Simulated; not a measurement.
# I(V) of Pd(111) + 3 layers Ir(111) / 4.0 Å vacuum / Pd(111)

How does Pd(111) + 3 layers Ir(111) / 4.0 Å vacuum / Pd(111) conduct as the bias rises, and where does the voltage fall?

Method: plane-wave DFT, PBE, PAW files; density and current solved under bias between two reservoirs (Landauer), atoms on ideal sites; PAW set soft_1.

The cell holds 25 atoms: 22 Pd and 3 Ir. Its edges and angles: a = 2.751 Å, b = 2.751 Å, c = 69.437 Å, α = 90.0°, β = 90.0°, γ = 120.0°. It derives from Pd and Ir. Regions: left lead, 14 atoms (11 Pd and 3 Ir); right lead, 11 atoms (11 Pd). Vacuum lies along c.

```json
{
  "conductance at 0 V": "2.8e14 S/m²",
  "current density at -1 V": "-2.73e14 A/m²",
  "current density at -0.5 V": "-1.50e14 A/m²",
  "current density at 0.5 V": "1.27e14 A/m²",
  "current density at 1 V": "2.54e14 A/m²",
  "voltage drop at 1 V": "0.927 V"
}
```

**Reading.** The junction passes 2.5e14 A/m² at 1 V and has a conductance of 2.8e14 S/m² at 0 V. With 0.23 G0 per surface cell the junction lies between tunnelling and contact. 92.7 % of the bias falls between the cuts in the two leads at 1 V, the rest at the reservoirs. From 0.5 to 1 V in size, I/V changes by a factor of 1.0 on the positive branch (near linear) and 0.91 on the negative one (near linear). At ±1 V the two directions differ by 7.1 % (4.7 % on the half mesh), too little to show a rectification. On every other k-point the current differs by up to 3.5 % (at -0.5 V), a sign, though no proof, that the mesh serves. Spin-orbit coupling is left out, which matters for Ir. Ir(111) is stretched by 1.3 % in plane to fit Pd(111), at its own atomic volume.

Q: Write an input and a launch command for the first run that leads to these results.

One input that does so (others would too):

File input.yaml:

```yaml
crystal:
  lattice:
    - [2.7505039575, 0.0, 0.0]
    - [-1.3752519787, 2.3820063004, 0.0]
    - [0.0, 0.0, 69.4374498658]
  atoms:
    - { symbol: Pd, position: [0.0, 0.0, 0.1008101538] }
    - { symbol: Pd, position: [0.3333333333, 0.6666666667, 0.1331526013] }
    - { symbol: Pd, position: [0.6666666667, 0.3333333333, 0.1654950488] }
    - { symbol: Pd, position: [0.0, 0.0, 0.1978374963] }
    - { symbol: Pd, position: [0.3333333333, 0.6666666667, 0.2301799438] }
    - { symbol: Pd, position: [0.6666666667, 0.3333333333, 0.2625223913] }
    - { symbol: Pd, position: [0.0, 0.0, 0.2948648388] }
    - { symbol: Pd, position: [0.3333333333, 0.6666666667, 0.3272072863] }
    - { symbol: Pd, position: [0.6666666667, 0.3333333333, 0.3595497338] }
    - { symbol: Pd, position: [0.0, 0.0, 0.3918921813] }
    - { symbol: Pd, position: [0.3333333333, 0.6666666667, 0.4242346288] }
    - { symbol: Ir, position: [0.6666666667, 0.3333333333, 0.4559565959] }
    - { symbol: Ir, position: [0.0, 0.0, 0.4870580824] }
    - { symbol: Ir, position: [0.3333333333, 0.6666666667, 0.518159569] }
    - { symbol: Pd, position: [0.0, 0.0, 0.5757653712] }
    - { symbol: Pd, position: [0.3333333333, 0.6666666667, 0.6081078187] }
    - { symbol: Pd, position: [0.6666666667, 0.3333333333, 0.6404502662] }
    - { symbol: Pd, position: [0.0, 0.0, 0.6727927137] }
    - { symbol: Pd, position: [0.3333333333, 0.6666666667, 0.7051351612] }
    - { symbol: Pd, position: [0.6666666667, 0.3333333333, 0.7374776087] }
    - { symbol: Pd, position: [0.0, 0.0, 0.7698200562] }
    - { symbol: Pd, position: [0.3333333333, 0.6666666667, 0.8021625037] }
    - { symbol: Pd, position: [0.6666666667, 0.3333333333, 0.8345049512] }
    - { symbol: Pd, position: [0.0, 0.0, 0.8668473987] }
    - { symbol: Pd, position: [0.3333333333, 0.6666666667, 0.8991898462] }
kpoints:
  mp_grid: { grid: [8, 8, 1] }
hamiltonian:
  xc: pbe
  pseudopotentials: { kind: paw, paw: { folder: soft_1 } }
scf:
  occupations: { method: fermi_dirac, width: 0.1 }
  max_iter: 80
output:
  current_voltage:
    leads: [[4, 5], [18, 19]]
    bias: [0.5, -0.5, 1.0, -1.0]
    kmesh: [18, 18]
    de: 0.036
    electrode_ends: [13, 14]
  write_potential: true
  write_density: true
  volumetric_format: npy
  elf: true
```

Run with:

```sh
$ dft run input.yaml --threads 4 --pin off --max-ram 15360MiB --backend cpu --events-out ev --progress --plain --runs-dir out
```

Measured cost of a run of the study that this comes from (SCF and current under bias, PBE, Ir3Pd22, 25 atoms, k-mesh 8×8×1, cutoff 420 eV): 22 min on 4 threads of Arm Neoverse V1, shared host.

[Logs are printed without paths, hosts, clocks, repeated set-up lines and the standing remarks that a program may print on its own settings, such as how far it seeks lower states.]

[Hosts, paths, dates, database ids (printed as entryN), source tags and the programs' standing remarks are cut or masked in the printed files.]
